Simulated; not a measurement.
# Simulated STM of Cu(110)-(2x1)-Fe surface alloy

Aim: Tersoff-Hamann images and vacuum spectra of Cu(110)-(2x1)-Fe surface alloy.

Main program and level: unnamed code; plane-wave DFT, PBE-D3(BJ), built-in PAW, in the first sound run; inputs show where later runs differ.

### Step 1. The starting structure

The cell holds 10 atoms: 9 Cu and 1 Fe. Its edges and angles: a = 3.610 Å, b = 5.105 Å, c = 22.405 Å, α = 90.0°, β = 90.0°, γ = 90.0°. Vacuum lies along c.

### Step 2. Relaxing the slab

The structure is relaxed first, because levels and dipoles at a surface follow the positions of the outer atoms.

File input.yaml:

```yaml
crystal:
  lattice:
    - [3.61, 0.0, 0.0]
    - [0.0, 5.1053109602, 0.0]
    - [0.0, 0.0, 22.4053109602]
  atoms:
    - { symbol: Cu, position: [0.0, 0.0, 0.3793743374] }
    - { symbol: Cu, position: [0.0, 0.5, 0.3793743374] }
    - { symbol: Cu, position: [0.5, 0.25, 0.4363397481] }
    - { symbol: Cu, position: [0.5, 0.75, 0.4363397481] }
    - { symbol: Cu, position: [0.0, 0.0, 0.4933051588] }
    - { symbol: Cu, position: [0.0, 0.5, 0.4933051588] }
    - { symbol: Cu, position: [0.5, 0.25, 0.5502705694] }
    - { symbol: Cu, position: [0.5, 0.75, 0.5502705694] }
    - { symbol: Cu, position: [0.0, 0.0, 0.6072359801] }
    - { symbol: Fe, position: [0.0, 0.5, 0.6206256626], spin: 3.0 }
magnetization:
  spin_polarized: true
kpoints:
  mp_grid: { grid: [8, 6, 1] }
hamiltonian:
  xc: pbe
  dispersion: d3bj
scf:
  occupations: { method: fermi_dirac, width: 0.1 }
  convergence: { dr2_threshold: 1.0e-08 }
efield:
  axis: 3
  dipole_correction: true
  ramp_position: 0.97
  ramp_width: 0.06
relax:
  f_tol: 0.015
  max_steps: 90
  constraints: [{ sites: [0, 1, 2, 3] }]
output:
  write_potential: true
  write_density: true
  volumetric_format: npy
```

Run with:

```bash
$ dft run input.yaml --threads 4 --pin off --max-ram 6144MiB --backend cpu --events-out ev --progress --plain --runs-dir out
```

Numbers of over 12 decimals in the logs are rounded to 6 here.

Log:

```text
Engine: dft, aarch64-unknown-linux-gnu
Pseudopotentials: kind: paw
Pseudopotential: Cu, paw, valence charge 19, recommended cutoff 420 eV (normal), Cu.paw
Pseudopotential: Fe, paw, valence charge 16, recommended cutoff 420 eV (normal), Fe.paw
Functional definition: PBE
  parameter kappa = 0.804
  parameter beta = 0.066725
  exchange = pbe_x(kappa = kappa, mu = beta*pi^2/3)
  correlation = pbe_c(beta = beta)
Crystal: 10 atoms, lattice volume = 412.934 Å³
Basis set: ecut = 420 eV, 8047 PW (Γ), exchange–correlation on 50×72×300 points (8 copies of the dense FFT grid, shifted against one another)
Bands: 114, of which v1, the nominal top of the filled ones, is band 94 counted from 1 (93 counted from 0)
Symmetry: 4 space group operations
k-points: 20 of 48
Non-local potential: Cu, projectors of the file, l = 0: 3, l = 1: 2, l = 2: 3, l = 3: 1
Non-local potential: Fe, projectors of the file, l = 0: 3, l = 1: 2, l = 2: 3, l = 3: 1
PAW form: soft (Blöchl's): semilocal exchange-correlation on the pseudo side does not see the compensation charge
PAW one-centre angular grid: Cu, 590 points (default); XC on 64 Gauss nodes
PAW one-centre angular grid: Fe, 590 points (default); XC on 64 Gauss nodes
Initial density: superposition of atomic densities (neutral atoms: chi_scale 0, normalization atom)
Starting moments: Σ|m| = 3 μB on 1 of 10 sites
Initial wavefunctions: pseudopotential atomic-orbital guess
Functional: x = pbe(κ = 0.804, μ = 0.219515), c = pbe(β = 0.066725)
SCF iter   1: F=—  HF=-64112.807784 eV  |F-HF|=—  |Δ(HF+E_count)|=         —  Δρ=6.91e-2 (↑6.53e-2 ↓6.91e-2)  dr2=5.13e1  dr2_m=1.33e-1  M=3.168 μB ∫|m|=3.384 μB  β_m=1.00  ethr=3.10e-3  p=0.000 e·Å  D=4.58e-9 V/Å  ΔV_dip=-0.00 eV  dr2_dipole=7.34e-1  V_vac-E_F(+/−)=4.44/4.44 eV  ⟨swp⟩=8.6  Hψ=20104  notcnv=0  defer=121
Mixer restart at iter 1: flushing history
efield: sawtooth ramp at fractional position 0.9700 (set: `efield.ramp_position`, or a place that a band, a saddle search or an elastic batch's reference lends), width 0.0600; the density the first Hamiltonian is built on has a dipole p = 0.000 e·Å; the dipole correction subtracts the counter field D = 4.58e-9 V/Å, which shifts the + side's vacuum level by -0.00 eV against the − side's; the planar-averaged density in the ramp window peaks in size at 9.1e-6 e/Å³
preconditioner: auto → LDOS  [metal: Δε(μ)=0.009 eV  Ē_g=6.586 eV  σ=0.100 eV  W_gap=0.02  n_scr=96 (ndim 8)  ℏωp=18.9 eV  f_vac=0.637  D(μ)=9.96/eV (n_scr^D=58)]
spin=Collinear: LDOS preconditioning applied to the charge; magnetization (m = ρ↑ − ρ↓) channel mixes plain (no charge-response kernel on spin).
SCF iter   2: F=—  HF=-64105.859500 eV  |F-HF|=—  |Δ(HF+E_count)|=    6.95e0  Δρ=1.33e-2 (↑1.33e-2 ↓1.06e-2)  dr2=4.14e0  dr2_m=2.30e-2  M=3.022 μB ∫|m|=3.427 μB  β_m=0.30  ethr=3.10e-3  p=0.024 e·Å  D=1.06e-2 V/Å  ΔV_dip=-0.24 eV  dr2_dipole=4.66e-1  V_vac-E_F(+/−)=4.14/4.38 eV  ⟨swp⟩=3.0  Hψ=11638  notcnv=0  defer=269
density mixer auto → msr1: a metal under ldos (density of states about μ 1.24 of a free-electron gas's, 96 screened modes)
SCF iter   3: F=—  HF=-64105.708713 eV  |F-HF|=—  |Δ(HF+E_count)|=   1.51e-1  Δρ=1.32e-2 (↑1.32e-2 ↓1.13e-2)  dr2=3.44e0  dr2_m=1.63e-2  M=3.098 μB ∫|m|=3.516 μB  β_m=0.40  ethr=2.21e-3  p=0.018 e·Å  D=7.71e-3 V/Å  ΔV_dip=-0.17 eV  dr2_dipole=1.95e-1  V_vac-E_F(+/−)=3.96/4.13 eV  ⟨swp⟩=2.0  Hψ=7596  notcnv=0  defer=289
SCF iter   4: F=—  HF=-64105.830327 eV  |F-HF|=—  |Δ(HF+E_count)|=   1.22e-1  Δρ=4.59e-3 (↑4.59e-3 ↓3.68e-3)  dr2=5.69e-1  dr2_m=6.24e-3  M=3.197 μB ∫|m|=3.660 μB  β_m=0.45  ethr=1.84e-3  p=0.025 e·Å  D=1.11e-2 V/Å  ΔV_dip=-0.25 eV  dr2_dipole=1.85e-3  V_vac-E_F(+/−)=3.69/3.94 eV  ⟨swp⟩=2.1  Hψ=5440  notcnv=0  defer=289
SCF iter   5: F=—  HF=-64105.887717 eV  |F-HF|=—  |Δ(HF+E_count)|=   5.74e-2  Δρ=3.19e-3 (↑2.23e-3 ↓3.19e-3)  dr2=1.20e-1  dr2_m=5.32e-3  M=3.221 μB ∫|m|=3.690 μB  β_m=0.44  ethr=3.04e-4  p=0.028 e·Å  D=1.22e-2 V/Å  ΔV_dip=-0.27 eV  dr2_dipole=2.32e-3  V_vac-E_F(+/−)=3.77/4.04 eV  ⟨swp⟩=2.1  Hψ=6995  notcnv=0  defer=303
SCF iter   6: F=—  HF=-64105.917262 eV  |F-HF|=—  |Δ(HF+E_count)|=         —  Δρ=2.16e-3 (↑9.70e-4 ↓2.16e-3)  dr2=3.13e-2  dr2_m=5.66e-3  M=3.280 μB ∫|m|=3.733 μB  β_m=0.44  ethr=6.42e-5  p=0.035 e·Å  D=1.52e-2 V/Å  ΔV_dip=-0.34 eV  dr2_dipole=5.44e-3  V_vac-E_F(+/−)=3.83/4.17 eV  ⟨swp⟩=2.0  Hψ=7069  notcnv=0  defer=303
SCF iter   7: F=—  HF=-64105.922100 eV  |F-HF|=—  |Δ(HF+E_count)|=   4.84e-3  Δρ=1.19e-3 (↑5.37e-4 ↓1.19e-3)  dr2=5.57e-3  dr2_m=1.60e-3  M=3.263 μB ∫|m|=3.717 μB  β_m=0.59  ethr=1.68e-5  p=0.036 e·Å  D=1.56e-2 V/Å  ΔV_dip=-0.35 eV  dr2_dipole=4.59e-4  V_vac-E_F(+/−)=3.85/4.20 eV  ⟨swp⟩=2.0  Hψ=6295  notcnv=0  defer=303
SCF iter   8: F=—  HF=-64105.927233 eV  |F-HF|=—  |Δ(HF+E_count)|=   5.13e-3  Δρ=1.21e-3 (↑8.72e-4 ↓1.21e-3)  dr2=7.99e-3  dr2_m=8.09e-4  M=3.253 μB ∫|m|=3.706 μB  β_m=0.53  ethr=2.98e-6  p=0.039 e·Å  D=1.69e-2 V/Å  ΔV_dip=-0.38 eV  dr2_dipole=6.38e-6  V_vac-E_F(+/−)=3.86/4.24 eV  ⟨swp⟩=2.0  Hψ=8211  notcnv=0  defer=303
SCF iter   9: F=—  HF=-64105.927848 eV  |F-HF|=—  |Δ(HF+E_count)|=   6.15e-4  Δρ=8.86e-4 (↑2.81e-4 ↓8.86e-4)  dr2=1.19e-3  dr2_m=8.70e-4  M=3.248 μB ∫|m|=3.701 μB  β_m=0.77  ethr=2.98e-6  p=0.038 e·Å  D=1.68e-2 V/Å  ΔV_dip=-0.38 eV  dr2_dipole=9.71e-5  V_vac-E_F(+/−)=3.87/4.24 eV  ⟨swp⟩=2.0  Hψ=8204  notcnv=0  defer=302
SCF iter  10: F=—  HF=-64105.930380 eV  |F-HF|=—  |Δ(HF+E_count)|=   2.53e-3  Δρ=8.56e-4 (↑3.67e-4 ↓8.56e-4)  dr2=1.99e-3  dr2_m=6.01e-4  M=3.243 μB ∫|m|=3.692 μB  β_m=0.22  ethr=6.39e-7  p=0.038 e·Å  D=1.66e-2 V/Å  ΔV_dip=-0.37 eV  dr2_dipole=1.16e-5  V_vac-E_F(+/−)=3.87/4.25 eV  ⟨swp⟩=2.3  Hψ=8461  notcnv=0  defer=301
SCF iter  11: F=—  HF=-64105.931115 eV  |F-HF|=—  |Δ(HF+E_count)|=   7.36e-4  Δρ=6.70e-4 (↑7.03e-5 ↓6.70e-4)  dr2=3.73e-4  dr2_m=4.55e-4  M=3.242 μB ∫|m|=3.690 μB  β_m=0.70  ethr=6.39e-7  p=0.038 e·Å  D=1.66e-2 V/Å  ΔV_dip=-0.37 eV  dr2_dipole=4.80e-6  V_vac-E_F(+/−)=3.88/4.25 eV  ⟨swp⟩=2.0  Hψ=8320  notcnv=0  defer=297
SCF iter  12: F=—  HF=-64105.933864 eV  |F-HF|=—  |Δ(HF+E_count)|=   2.75e-3  Δρ=4.55e-4 (↑2.06e-4 ↓4.55e-4)  dr2=5.24e-4  dr2_m=1.90e-4  M=3.235 μB ∫|m|=3.677 μB  β_m=0.92  ethr=2.00e-7  p=0.038 e·Å  D=1.65e-2 V/Å  ΔV_dip=-0.37 eV  dr2_dipole=3.27e-6  V_vac-E_F(+/−)=3.88/4.25 eV  ⟨swp⟩=3.0  Hψ=9448  notcnv=0  defer=298
[...]
SCF iter   2: F=—  HF=-64106.224169 eV  |F-HF|=—  |Δ(HF+E_count)|=   1.81e-4  Δρ=2.35e-5 (↑2.28e-5 ↓2.35e-5)  dr2=5.36e-6  dr2_m=6.15e-9  M=3.240 μB ∫|m|=3.680 μB  β_m=0.38  ethr=6.36e-9  p=0.025 e·Å  D=1.11e-2 V/Å  ΔV_dip=-0.25 eV  dr2_dipole=4.13e-7  V_vac-E_F(+/−)=3.98/4.23 eV  ⟨swp⟩=2.0  Hψ=8502  notcnv=0  defer=318
density mixer auto → msr1: a metal under ldos (density of states about μ 1.12 of a free-electron gas's, 96 screened modes)
SCF iter   3: F=—  HF=-64106.224168 eV  |F-HF|=—  |Δ(HF+E_count)|=   1.55e-6  Δρ=1.63e-5 (↑1.63e-5 ↓8.09e-6)  dr2=1.12e-6  dr2_m=2.11e-7  M=3.240 μB ∫|m|=3.680 μB  β_m=0.51  ethr=2.87e-9  p=0.025 e·Å  D=1.10e-2 V/Å  ΔV_dip=-0.25 eV  dr2_dipole=8.09e-8  V_vac-E_F(+/−)=3.98/4.23 eV  ⟨swp⟩=2.6  Hψ=8019  notcnv=0  defer=318
SCF iter   4: F=—  HF=-64106.224168 eV  |F-HF|=—  |Δ(HF+E_count)|=   1.58e-7  Δρ=8.73e-6 (↑8.73e-6 ↓7.86e-6)  dr2=5.36e-7  dr2_m=5.95e-8  M=3.240 μB ∫|m|=3.680 μB  β_m=0.45  ethr=6.01e-10  p=0.025 e·Å  D=1.10e-2 V/Å  ΔV_dip=-0.25 eV  dr2_dipole=1.56e-8  V_vac-E_F(+/−)=3.98/4.23 eV  ⟨swp⟩=2.0  Hψ=7830  notcnv=0  defer=318
SCF iter   5: F=—  HF=-64106.224168 eV  |F-HF|=—  |Δ(HF+E_count)|=   1.60e-7  Δρ=2.14e-6 (↑2.14e-6 ↓1.37e-6)  dr2=3.19e-8  dr2_m=4.08e-9  M=3.240 μB ∫|m|=3.680 μB  β_m=0.47  ethr=2.87e-10  p=0.025 e·Å  D=1.10e-2 V/Å  ΔV_dip=-0.25 eV  dr2_dipole=2.04e-9  V_vac-E_F(+/−)=3.98/4.23 eV  ⟨swp⟩=2.0  Hψ=7994  notcnv=0  defer=318
SCF iter   6: F=—  HF=-64106.224168 eV  |F-HF|=—  |Δ(HF+E_count)|=   9.74e-8  Δρ=1.16e-6 (↑1.16e-6 ↓8.71e-7)  dr2=1.18e-8  dr2_m=1.35e-9  M=3.240 μB ∫|m|=3.680 μB  β_m=0.53  ethr=1.70e-11  p=0.025 e·Å  D=1.10e-2 V/Å  ΔV_dip=-0.25 eV  dr2_dipole=6.73e-10  V_vac-E_F(+/−)=3.98/4.23 eV  ⟨swp⟩=3.5  Hψ=9318  notcnv=0  defer=318
SCF iter   7: F=—  HF=-64106.224168 eV  |F-HF|=—  |Δ(HF+E_count)|=   7.48e-8  Δρ=5.74e-7 (↑4.89e-7 ↓5.74e-7)  dr2=2.24e-9  dr2_m=2.24e-10  M=3.240 μB ∫|m|=3.680 μB  β_m=0.50  ethr=6.34e-12  p=0.025 e·Å  D=1.11e-2 V/Å  ΔV_dip=-0.25 eV  dr2_dipole=4.74e-11  V_vac-E_F(+/−)=3.98/4.23 eV  ⟨swp⟩=2.0  Hψ=7094  notcnv=0  defer=318
SCF iter   8: F=-64106.224168 eV  HF=-64106.224168 eV  |F-HF|=3.16e-9  |Δ(HF+E_count)|=   2.43e-8  Δρ=8.14e-7 (↑2.32e-7 ↓8.14e-7)  dr2=5.58e-9  dr2_m=6.62e-10  M=3.240 μB ∫|m|=3.680 μB  ethr=1.20e-12  p=0.025 e·Å  D=1.11e-2 V/Å  ΔV_dip=-0.25 eV  dr2_dipole=5.45e-10  V_vac-E_F(+/−)=3.98/4.23 eV  ⟨swp⟩=6.0  Hψ=26329  notcnv=0
WARN: dispersion: an atom stands within reach of a switch of its C6 between two reference coordination numbers of its element: through that C6 alone, e_disp changes by 0.025 eV or more while the distances to its neighbours run over a stretch of 0.05 Å that contains this geometry (sites counted from 0 in the run's list of atoms or, in a supercell that it derives, in that cell's: here a list of 10) — site 9 (Fe): coordination number 5.318 (about 4.86 to 5.78 with every neighbour 0.05 Å farther or nearer), switch near 5.393 between the references 1.648 (weight 0.99) and 9.138 (weight 0.01), e_disp changing by some 0.19 eV. [rest of the remark cut]
SCF 22 converged in 8 iterations: F = -64106.224168 eV  dr2 = 5.58e-9
relax step  22: F+E_penalty+E_count = -64106.22416836 eV  Δ(F+E_penalty+E_count) = -8.688e-6 eV  max|allowed force component| = 7.147e-3 eV/Å  Δτ_max = 0.0009 Å  (8 SCF iters, accepted)
NSCF: frozen V_eff on 20 k-points
the band table was solved once a step of the walk had ended and its energy, with any forces and stress, was formed, with the checks that follow a solve (23813 applications of the Hamiltonian). They found nothing against the state; the energy, forces and stress were not computed again (output.eigenvalues in the input reference)
WARN: The output density's exchange-correlation potential varies sharply where the density is thin. Do not read a vacuum level from v_tot or v_xc, or from such a field of the output density. On a cell that repeats whose density bears no net charge and no dipole along the vacuum's axis use v_es (v_loc + v_h of the components); under efield.dipole_correction with no amplitude use v_es + v_field, which holds any externa [...]
SCF converged after 8 iterations
Magnetization: 3.2402 μB (95.1201 up, 91.8799 down)
Absolute magnetization: 3.6915 μB (∫|ρ↑−ρ↓|, with the PAW one-centre terms)
Spin contamination: 0.3767 ħ² per cell (⟨S²⟩ above its minimum at these occupations)
Per-site moments (μB) at R_I (Å): [(0.000126846, 1.026863), (0.0028763, 1.043847), (-0.00681772, 1.040162), (-0.00681772, 1.040162), (-0.011630, 1.013891), (0.022296, 1.043847), (0.035572, 1.023818), (0.035572, 1.023818), (0.049273, 1.013891), (3.016344, 1.055236)]
Free energy (F): -64106.224168 eV
Harris-Foulkes:  -64106.224168 eV  (|F-HF|=3.16e-9)
Internal energy: -64106.011175 eV  (E = F + TS)
E sigma→0 (E₀):  -64106.117672 eV
Entropy (-TS):   -0.212993 eV (-21.299 meV/atom)
Fermi energy:    1.977782 eV
Dipole field:    D = 0.011030 V/Å  (p = 0.025171 e·Å, saw-weighted, corrected)
Work function:   Φ+ = 3.9799 eV   Φ− = 4.2270 eV
Levels:          The Fermi level and band energies are counted from a zero that moves with the ramp; work functions are not
--- Per-component energies (eV) ---
  E_band       = -6226.737787
  E_kinetic    = 3040.706220
  E_local      = -375343.424875  (includes V_loc(G=0)·N_el)
  E_nonlocal   = 3745.788251
  E_hartree    = 183949.924124
  E_xc         = -914.441109
  E_vxc        = -1178.861598  (∫ρ·V_xc dr)
  E_paw        = -16346.660162  (= ΣΔE_a)
  E_vpaw       = -4391.249498  (= ΣTr[D̂ρ^β])
  E_aug_tail   = 0.003303  (compensation charges beyond the density's cutoff)
  E_efield     = 0.000139  (sawtooth field / dipole correction)
  E_vefield    = 0.447441  (∫n·V_field dr)
  E_ewald      = 137765.952198
  E_disp       = -3.859264  (pairwise vdW)
  E_smearing   = -0.212993  (= −TS)
  E_closure    = -0.000000  (closes the sum)
  Σ components = -64106.224168   (vs F -64106.224168, Δ=0.00e0)
--- Forces (eV/Å), atoms counted from 1 ---
  atom   1  Cu     0.00000000     0.00000000     0.38596098
  atom   2  Cu     0.00000000     0.00000000     0.46120556
  atom   3  Cu    -0.00000000     0.02278639    -0.42386802
  atom   4  Cu    -0.00000000    -0.02278639    -0.42386802
  atom   5  Cu    -0.00000000     0.00000000    -0.00065844
  atom   6  Cu     0.00000000     0.00000000     0.00714748
  atom   7  Cu     0.00000000    -0.00446428    -0.00445032
  atom   8  Cu    -0.00000000     0.00446428    -0.00445032
  atom   9  Cu    -0.00000000     0.00000000    -0.00030613
  atom  10  Fe     0.00000000     0.00000000     0.00331068
  max |Σ_I F_I| component: 2.34e-5 eV/Å
--- Band table (eV; the first three rows and the last of 40) ---
  k-point 0 ↑: bands = [... 90 lower, 0.5248, 0.5538, 0.6091, 1.8414, 2.0072, 2.3019, 2.7796, 2.7823, ... 16 higher]
  k-point 1 ↑: bands = [... 90 lower, 0.4771, 0.4960, 0.6890, 0.8892, 1.2148, 2.4684, 2.9908, 3.5837, ... 16 higher]
  k-point 2 ↑: bands = [... 90 lower, 0.3778, 0.4215, 0.4838, 0.4991, 0.9111, 1.9743, 2.9342, 4.4985, ... 16 higher]
  k-point 19 ↓: bands = [... 90 lower, 1.5185, 1.7206, 1.8295, 2.1098, 2.2761, 2.6567, 2.7541, 3.1040, ... 16 higher]
--- Relaxed structure (22 steps of the walk, 13 accepted, 0 SCFs on fresh bases) ---
  F+E_penalty+E_count = -64106.22416836 eV   max|allowed force component| = 7.147e-3 eV/Å
  atoms:
    - { symbol: Cu, position: [0.0, 0.0, 0.379374] }
    - { symbol: Cu, position: [0.0, 0.5, 0.379374] }
    - { symbol: Cu, position: [0.5, 0.25, 0.436340] }
    - { symbol: Cu, position: [0.5, 0.750000, 0.436340] }
    - { symbol: Cu, position: [-2.9197212242817763e-18, 0.0, 0.490480] }
    - { symbol: Cu, position: [-1.0203228027882217e-18, 0.5, 0.492318] }
    - { symbol: Cu, position: [0.5, 0.250106, 0.549849] }
    - { symbol: Cu, position: [0.5, 0.749894, 0.549849] }
    - { symbol: Cu, position: [-7.29004892000016e-18, 0.0, 0.600183] }
    - { symbol: Fe, position: [-1.3400404211771201e-17, 0.5, 0.607661] }
```

Wall time 34 min (4 threads of Arm Neoverse V2, shared host); peak memory 4.3 GiB; 2.2 h of CPU time.

Step by step:

```
step  energy less that of the first step (eV)  largest force component (eV/Å)
   1                                   0.0000                          1.2039
   2                                  -0.2216                          0.7779
   3                                  -0.1231                          0.2989
   4                                  -0.1115                          0.1846
   5                                  -0.2698                          0.5812
   6                                  -0.1237                          0.2375
   7                                  -0.1132                          0.1435
   8                                  -0.2620                          4.8077
   9                                  -0.2746                          0.5678
  10                                  -0.2806                          2.7454
  11                                  -0.2855                          0.5111
  12                                  -0.2874                          0.4450
  13                                  -0.2736                          4.4159
  14                                  -0.2882                          0.3926
  15                                  -0.2720                          4.7221
  16                                  -0.2889                          0.2741
  17                                  -0.2880                          0.8200
  18                                  -0.2893                          0.1337
  19                                  -0.2891                          0.2870
  20                                  -0.2894                          0.0254
  21                                  -0.2894                          0.0159
  22                                  -0.2894                          0.0071
```

Relaxation steps 3, 4, 6, 7, 8, 13, 15, 17 and 1 more were tried and not accepted.

Forces are held to the 4 operations that the run works with; a distortion that breaks them can't arise in this run.

The atoms that moved most (Å):

```
atom     dx      dy      dz  length
Fe10  0.000   0.000  -0.290   0.290
 Cu9  0.000   0.000  -0.158   0.158
 Cu5  0.000   0.000  -0.063   0.063
 Cu6  0.000   0.000  -0.022   0.022
 Cu8  0.000  -0.001  -0.009   0.009
 Cu7  0.000   0.001  -0.009   0.009
```

Numbers from this step:

| Quantity | Value |
| --- | --- |
| energy at zero smearing | -64106.1177 eV |
| total moment | 3.240 μB |
| work function, upper face | 3.980 eV |
| work function, lower face | 4.227 eV |
| dipole along the normal | 0.02517 e·Å |
| step between the vacuum levels | -0.2471 eV |

Site moment by atom:

```
atom  site moment (μB)
 Cu1              0.00
 Cu2              0.00
 Cu3             -0.01
 Cu4             -0.01
 Cu5             -0.01
 Cu6              0.02
 Cu7              0.04
 Cu8              0.04
 Cu9              0.05
Fe10              3.02
```

The relaxation took 22 steps and lowered the energy by 0.29 eV; the largest force on the free atoms ends at 0.0071 eV/Å.

The work function of the upper face is 3.98 eV.

(Continued in part 2 of 3.)

[Logs are printed without paths, hosts, clocks, repeated set-up lines and the standing remarks that a program may print on its own settings, such as how far it seeks lower states.]

[Hosts, paths, dates, database ids (printed as entryN), source tags and the programs' standing remarks are cut or masked in the printed files.]
